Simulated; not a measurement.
# Phonons of BaTiO3 (P4mm) against volume, part 2 of 3

Aim: how do the optical modes of BaTiO3 (P4mm) move with volume?

DFT LDA, scalar-relativistic, plane waves, PAW; PAW set soft_1.

So far. Step 4 (Tight relaxation): The largest force component left is 0.57 meV/Å and the pressure is 0.000 GPa, within the tolerances set. The cell now holds 12.26 Å³/atom.

The database entry behind the starting cell differs from later determinations by our own check (c/a about 0.6 % short), so it need not match the best structure at ambient conditions.

### 5. Zone-centre response at rest

The modes at rest are the reference of the series, and the response to a field gives the dielectric tensor and the Born charges.

input.yaml

```yaml
crystal:
  lattice:
    - [3.9269707424, 0.0, 0.0]
    - [0.0, 3.9269707424, 0.0]
    - [0.0, 0.0, 3.9745617813]
  atoms:
    - { symbol: O, position: [0.5, 0.5, 0.0221038339] }
    - { symbol: O, position: [0.5, 0.0, 0.5154553453] }
    - { symbol: O, position: [0.0, 0.5, 0.5154553453] }
    - { symbol: Ti, position: [0.5, 0.5, 0.4888978276] }
    - { symbol: Ba, position: [0.0, 0.0, 0.001087648] }
kpoints:
  mp_grid: { grid: [8, 8, 8] }
hamiltonian:
  xc: lda
  pseudopotentials: { kind: paw, paw: { folder: soft_1 }, xc_functional: pbe }
scf:
  occupations: { method: fixed }
output:
  eigenvalues: true
phonons:
  method: dfpt
  dielectric: true
  rigid_motions: translations
  raman: true
```

Run with:

```bash
dft run input.yaml --threads 4 --pin off --max-ram 16384MiB --backend cpu --events-out ev --progress --plain --runs-dir out
```

Numbers of over 12 decimals in the logs are rounded to 6 here.

The program printed:

```text
[...]
Crystal: 5 atoms, lattice volume = 61.292 Å³
Basis set: ecut = 420 eV, 1213 PW (Γ), exchange–correlation on 54×54×54 points (8 copies of the dense FFT grid, shifted against one another)
Bands: 25, of which v1, the nominal top of the filled ones, is band 20 counted from 1 (19 counted from 0)
Symmetry: 8 space group operations
k-points: 260 of 512 (irreducible under 1 space group operation, time reversal used)
[...]
SCF iter   1: F=—  HF=-9905.107546 eV  |F-HF|=—  |Δ(HF+E_count)|=         —  Δρ=5.43e-2  dr2=1.88e0  ethr=3.10e-3  ⟨swp⟩=4.7  Hψ=25229  notcnv=0  defer=563
[...]
SCF iter  11: F=-9904.638441 eV  HF=-9904.638441 eV  |F-HF|=1.82e-11  |Δ(HF+E_count)|=  5.46e-12  Δρ=2.06e-7  dr2=2.79e-11  ethr=1.00e-12  ⟨swp⟩=11.8  Hψ=42343  notcnv=0
SCF 1 converged in 11 iterations: F = -9904.638441 eV  dr2 = 2.79e-11
[...]
DFPT response loops at Γ: preconditioner auto → none (the input reference at scf.mixing.eps_inf says where Resta's filter doesn't serve); β = 0.50; Broyden in place of MSR1
── the response to a field inside a basis, on 8×8×8 k-points: an SCF that follows is theirs, and a resumed run solves both again ──
Bands: 21, of which v1, the nominal top of the filled ones, is band 20 counted from 1 (19 counted from 0)
k-points: 40 of 512 (time reversal used)
[...]
Eigensolver: Dense (40 Hₖ)
SCF iter   1: F=—  HF=-9904.634725 eV  |F-HF|=—  |Δ(HF+E_count)|=         —  Δρ=4.53e-4  dr2=2.37e-5  ethr=1.00e-1
[...]
SCF iter   8: F=-9904.634717 eV  HF=-9904.634717 eV  |F-HF|=3.64e-12  |Δ(HF+E_count)|=  2.55e-11  Δρ=7.66e-8  dr2=3.73e-12  ethr=1.00e-12
SCF 1 converged in 8 iterations: F = -9904.634717 eV  dr2 = 3.73e-12
[...]
SCF converged after 11 iterations
Free energy (F): -9904.638441 eV
[...]
Internal energy: -9904.638441 eV  (E = F + TS)
E sigma→0 (E₀):  -9904.638441 eV
Fermi energy:    10.597625 eV
[...]
--- Band table (eV; the first three rows and the last of 260) ---
  k-point 0: bands = [... 16 lower, 9.3141, 10.3416, 10.3589, 10.3589, 12.4497, 12.6975, 12.6975, 15.0354, ... 1 higher]
  k-point 1: bands = [... 16 lower, 9.1746, 9.9820, 10.2888, 10.2888, 12.4697, 12.9780, 12.9780, 15.0368, ... 1 higher]
  k-point 2: bands = [... 16 lower, 8.8724, 9.3117, 10.1289, 10.1289, 12.5190, 13.5876, 13.5876, 15.0388, ... 1 higher]
  k-point 259: bands = [... 16 lower, 8.2385, 10.4699, 10.4699, 10.5976, 15.0825, 15.0825, 15.1103, 17.4224, ... 1 higher]
--- Phonons (Γ-DFPT): 9 representative perturbations + reference, on 260 of 512 k-points (Σ response iterations 30) ---
  k mesh reduced under 1 symmetry operation, with k and −k counted as one. Each operation leaves every solved perturbation unchanged. A smaller set is not considered because the run solves the response to a homogeneous field
  ASR residual: 1.618e-4 → 0.000e0 eV/Å²; symmetrization residual: 3.451e-5 eV/Å²
  ASR residual per site (eV/Å²): 8.10e-5 3.25e-5 3.25e-5 1.62e-4 4.62e-5
  Γ frequencies (cm⁻¹): -94.93 -94.93 0.00 0.00 0.00 174.16 179.08 179.08 261.41 288.32 288.32 288.62 481.00 481.00 508.52
  ε∞ (high-frequency dielectric tensor):
        6.555540     0.000000    -0.000000
        0.000000     6.555540     0.000000
       -0.000000     0.000000     6.040993
  softest optical mode at Γ: -94.93 cm⁻¹; the repairs (sum rule, projections) moved no ω² at Γ by more than (3.19 cm⁻¹)²
  Born effective charges Z* (e; rows j = field, columns β = displacement):
    site 0:
        -2.09282    0.00000    0.00000
         0.00000   -2.09282    0.00000
         0.00000    0.00000   -5.02070
    site 1:
        -2.16869    0.00000    0.00000
         0.00000   -5.66045    0.00000
        -0.00000    0.00000   -2.03456
    site 2:
        -5.66045    0.00000    0.00000
         0.00000   -2.16869    0.00000
         0.00000    0.00000   -2.03456
    site 3:
         7.14888    0.00000   -0.00000
         0.00000    7.14888    0.00000
        -0.00000    0.00000    6.26032
    site 4:
         2.77308    0.00000   -0.00000
         0.00000    2.77308    0.00000
        -0.00000    0.00000    2.82950
  Z* charge neutrality: 6.453e-4 e pre-enforcement
  solved inside a basis spanned on kpoints, on 8×8×8 k-points: ε∞ is read to err by 2.3e-2, Z* by 2.8e-2 e (field_mesh: kpoints solves on kpoints); Z* is corrected for what the basis lacks
  Raman tensors (in the event stream and the table raman_tensors.tsv): an entry may err by 4.4e-1 Å², one of the second-order susceptibility by 4.4e-1 pm/V (basis, points and sum rule); their sum over the sites missed zero by 5.503e-5 Å² ahead of its enforcement
  optical modes at Γ without the LO–TO term, one row a degenerate level:
      ω (cm⁻¹)  modes    IR ((D/Å)²/amu)  static Raman (Å⁴/amu)  depolarisation
        -94.93      2           157.4639               174.6868           0.750
        174.16      1             8.1846                12.0592           0.011
        179.08      2             3.3208                 0.3162           0.750
        261.41      1            49.6944               895.5154           0.065
        288.32      2             0.2149                24.7109           0.750
        288.62      1             0.0000                 4.5840           0.750
        481.00      2             9.4505                19.1482           0.750
        508.52      1            10.6432               629.6656           0.043
  optical modes at Γ + LO–TO along q̂ = [1.0000, 0.0000, 0.0000]:
      ω (cm⁻¹)  modes    IR ((D/Å)²/amu)  static Raman (Å⁴/amu)  depolarisation
        -94.93      1            78.7319                87.3434           0.750
        174.16      1             8.1846                12.0592           0.011
        176.41      1             0.0188                 3.0876           0.750
        179.08      1             1.6604                 0.1581           0.750
        261.41      1            49.6944               895.5154           0.065
        288.04      1             0.0085                10.0004           0.750
        288.32      1             0.1075                12.3554           0.750
        288.62      1             0.0000                 4.5840           0.750
        454.10      1             3.8452                 0.0123           0.750
        481.00      1             4.7253                 9.5741           0.750
        508.52      1            10.6432               629.6656           0.043
        685.31      1            81.3526                10.6846           0.750
  optical modes at Γ + LO–TO along q̂ = [0.0000, 1.0000, 0.0000]:
      ω (cm⁻¹)  modes    IR ((D/Å)²/amu)  static Raman (Å⁴/amu)  depolarisation
        -94.93      1            78.7319                87.3434           0.750
        174.16      1             8.1846                12.0592           0.011
        176.41      1             0.0188                 3.0876           0.750
        179.08      1             1.6604                 0.1581           0.750
        261.41      1            49.6944               895.5154           0.065
        288.04      1             0.0085                10.0004           0.750
        288.32      1             0.1075                12.3554           0.750
        288.62      1             0.0000                 4.5840           0.750
        454.10      1             3.8452                 0.0123           0.750
        481.00      1             4.7253                 9.5741           0.750
        508.52      1            10.6432               629.6656           0.043
        685.31      1            81.3526                10.6846           0.750
  optical modes at Γ + LO–TO along q̂ = [0.0000, 0.0000, 1.0000]:
      ω (cm⁻¹)  modes    IR ((D/Å)²/amu)  static Raman (Å⁴/amu)  depolarisation
        -94.93      2           157.4639               174.6868           0.750
        179.08      2             3.3208                 0.3162           0.750
        187.35      1             0.0744                61.2769           0.096
        288.32      2             0.2149                24.7109           0.750
        288.62      1             0.0000                 4.5840           0.750
        458.81      1             4.1203                29.4024           0.005
        481.00      2             9.4505                19.1482           0.750
        711.59      1            64.3275               637.9682           0.060
```

Elapsed: 5.1 min, on 4 threads of Arm Neoverse V1, shared host; peak memory 1.9 GiB.

This step gave:

```yaml
sum_rule_residual_before_enforcement: 1.62e-4 eV/Å²
miss_of_the_charge_sum_rule: 6.45e-4 e
estimated_error_of_the_dielectric_tensor: 0.02283
estimated_error_of_the_born_charges: 0.02835 e
point_group: 4mm
highest_optical_mode_at_the_zone_centre_no_lo_to_term: 508.5 cm⁻¹
lowest_optical_zone_centre_mode: -94.93 cm⁻¹
mean_high_frequency_dielectric_constant: 6.384
largest_born_charge_third_of_the_trace: 6.853 e
top_of_the_zone_centre_spectrum_with_the_field: 711.6 cm⁻¹
```

Without the LO-TO term. Patterns of degenerate modes are one choice out of their space. Modes at Γ, with each element's share of the kinetic energy (negative means imaginary):

```csv
mode,frequency (cm⁻¹),symmetry,O %,Ti %,Ba %
1,-94.9,E,55,45,0
2,-94.9,E,55,45,0
3,0.0,acoustic,21,21,59
4,0.0,acoustic,21,21,59
5,0.0,acoustic,21,21,59
6,174.2,A1,41,18,40
7,179.1,E,26,33,41
8,179.1,E,26,33,41
9,261.4,A1,38,61,1
10,288.3,E,100,0,0
11,288.3,E,100,0,0
12,288.6,B1,100,0,0
13,481.0,E,99,1,0
14,481.0,E,99,1,0
15,508.5,A1,100,0,0
```

Displacements in mode 1 (-94.9 cm⁻¹), the largest set to 1:
```
O1   0.00 -0.59  0.00
O2   0.00 -1.00  0.00
O3   0.00 -0.72  0.00
Ti4  0.00  0.72  0.00
Ba5  0.00  0.02  0.00
```

Displacements in mode 10 (288.3 cm⁻¹), the largest set to 1:
```
O1   0.08  1.00  0.00
O2  -0.07  0.02  0.00
O3   0.00 -0.92  0.00
Ti4  0.00 -0.02  0.00
Ba5  0.00 -0.01  0.00
```

Optical modes at the zone centre, without and with the macroscopic field of the longitudinal modes; each column is sorted by frequency, so a row need not hold one and the same mode. Modes with and without the field, by row:

```csv
rank among optical modes,no field (cm⁻¹),"q along (1, 0, 0) (cm⁻¹)","q along (0, 0, 1) (cm⁻¹)"
1,-94.9,-94.9,-94.9
2,-94.9,174.2,-94.9
3,174.2,176.4,179.1
4,179.1,179.1,179.1
5,179.1,261.4,187.3
6,261.4,288,288.3
7,288.3,288.3,288.3
8,288.3,288.6,288.6
9,288.6,454.1,458.8
10,481,481,481
11,481,508.5,481
12,508.5,685.3,711.6
```

Born charge (rows field, columns displacement) (e), principal values of the symmetric part by kind of site:

```csv
atom,atoms with these values,low,middle,high,mean
O1,1,-5.02,-2.09,-2.09,-3.07
O2,2,-5.66,-2.17,-2.03,-3.29
Ti4,1,6.26,7.15,7.15,6.85
Ba5,1,2.77,2.77,2.83,2.79
```

In full for Ba5:

```
2.77 0.00 0.00
0.00 2.77 0.00
0.00 0.00 2.83
```

High-frequency dielectric tensor:

```
6.56 0.00 0.00
0.00 6.56 0.00
0.00 0.00 6.04
```

Transverse modes; imaginary modes are left out. Lines of the infrared spectrum (strongest = 100):

```csv
position (cm⁻¹),relative intensity
174,16
179,6.7
261,100
288,0.4
289,0.0
481,19
508,21
```

Activity x (w_L - w)^4 (n + 1)/w, 532 nm, 300 K; imaginary modes are left out; the tensors are static ones, while 532 nm light lies above the computed direct gap, where resonance would change the heights; modes without the macroscopic field alone. Lines of the Raman spectrum (strongest = 100):

```csv
position (cm⁻¹),relative intensity
174,2.6
179,0.1
261,100
288,2.4
289,0.4
481,0.9
508,27
```

Before it was imposed, the acoustic sum rule was missed by 1.6e-4 eV/Å² and the charge sum rule by 6.5e-4 e. Small misses are needed for a sound result but don't prove that mesh and cutoff are converged. The lowest optical mode is imaginary, 94.9i cm⁻¹, so the energy falls along it.

### 6. Relaxation of a member: 1.06 times the volume at rest

The cell is set to 1.06 times the volume at rest, and shape and atoms relax at that volume.

input.yaml, the sections that differ from step 5:

```yaml
crystal:
  lattice:
    - [3.9747077964, 0.0, 0.0]
    - [0.0, 3.9747077964, 0.0]
    - [0.0, 0.0, 4.1124443608]
  atoms:
    - { symbol: O, position: [0.5, 0.5, 0.0334522634] }
    - { symbol: O, position: [0.5, 0.0, 0.518524983] }
    - { symbol: O, position: [0.0, 0.5, 0.518524983] }
    - { symbol: Ti, position: [0.5, 0.5, 0.4784034928] }
    - { symbol: Ba, position: [0.0, 0.0, -0.0059057221] }
output:
  forces: true
  stress: true
  eigenvalues: true
relax:
  adjacent_minimum: "off"
  f_tol: 0.001
  max_steps: 60
  cell: { stress_tol: 0.01, fix: [volume] }
# kpoints, hamiltonian, scf: as in step 5
# phonons: removed
```

The program printed:

```text
[...]
Crystal: 5 atoms, lattice volume = 64.970 Å³
Basis set: ecut = 420 eV, 1293 PW (Γ)
Bands: 25, of which v1, the nominal top of the filled ones, is band 20 counted from 1 (19 counted from 0)
Symmetry: 8 space group operations
[...]
k-points: 75 of 512 (time reversal used)
[...]
--- Relaxed structure (7 steps of the walk, 7 accepted, 2 SCFs on fresh bases) ---
[...]
cell:  # Å, volume = 64.9696 Å³
    - [3.953698, 0, 0]
    - [0, 3.953698, 0.0]
    - [0, 0.0, 4.156268]
  atoms:
    - { symbol: O, position: [0.5, 0.5, 0.039759] }
    - { symbol: O, position: [0.5, 0, 0.520108] }
    - { symbol: O, position: [0, 0.5, 0.520108] }
    - { symbol: Ti, position: [0.5, 0.5, 0.473669] }
    - { symbol: Ba, position: [0, 0, -0.010644] }
[key lines of the parts left out:]
SCF converged after 6 iterations
Free energy (F): -9904.552180 eV
Fermi energy:    9.912572 eV
P = ⅓ Tr σ = -6.7242 GPa (-67.242 kbar)
```

Run time: 36 s. Hardware: 4 threads; peak memory 0.49 GiB.

The steps of the relaxation:

```csv
step,energy less that of the first step (eV),largest force component (eV/Å),pressure (GPa),volume (Å³)
1,0.0000,0.2165,-8.04,64.97
2,-0.0009,0.2376,-7.80,64.97
3,-0.0023,0.1866,-7.59,64.97
4,-0.0043,0.0451,-6.91,64.97
5,-0.0048,0.0036,-6.77,64.97
6,-0.0048,0.0006,-6.77,64.97
7*,-0.0050,0.0003,-6.77,64.97
8,-0.0050,0.0006,-6.72,64.97
9*,-0.0051,0.0006,-6.72,64.97
```

Relaxation steps marked * repeat the geometry before them on a plane-wave basis chosen anew for their cell, so energy and pressure can jump there.

Forces are held to the 8 operations that the run works with; a distortion that breaks them can't arise in this run.

```csv
"conventional cell, symmetrised",before,after,change
a (Å),3.975,3.954,-0.5 %
b (Å),3.975,3.954,-0.5 %
c (Å),4.112,4.156,+1.1 %
volume (Å³/atom),12.99,12.99,-0.0 %
```

The atoms that moved most (Å, as changes of fractional coordinates times the final cell):

```csv
atom,dx,dy,dz,length
O1,0.000,0.000,0.026,0.026
Ba5,0.000,0.000,-0.020,0.020
Ti4,0.000,0.000,-0.020,0.020
O2,0.000,0.000,0.007,0.007
O3,0.000,0.000,0.007,0.007
```

Numbers from this step:

```yaml
pressure: -6.724 GPa
gap_on_the_k_mesh: 1.809 eV
volume_per_atom: 12.99 Å³
```

The largest force component left is 0.58 meV/Å, at a pressure of -6.72 GPa.

(Part 2 of 3 ends here.)

[Logs are printed without paths, hosts, clocks, repeated set-up lines and the standing remarks that a program may print on its own settings, such as how far it seeks lower states.]

[Hosts, paths, dates, database ids (printed as entryN), source tags and the programs' standing remarks are cut or masked in the printed files.]
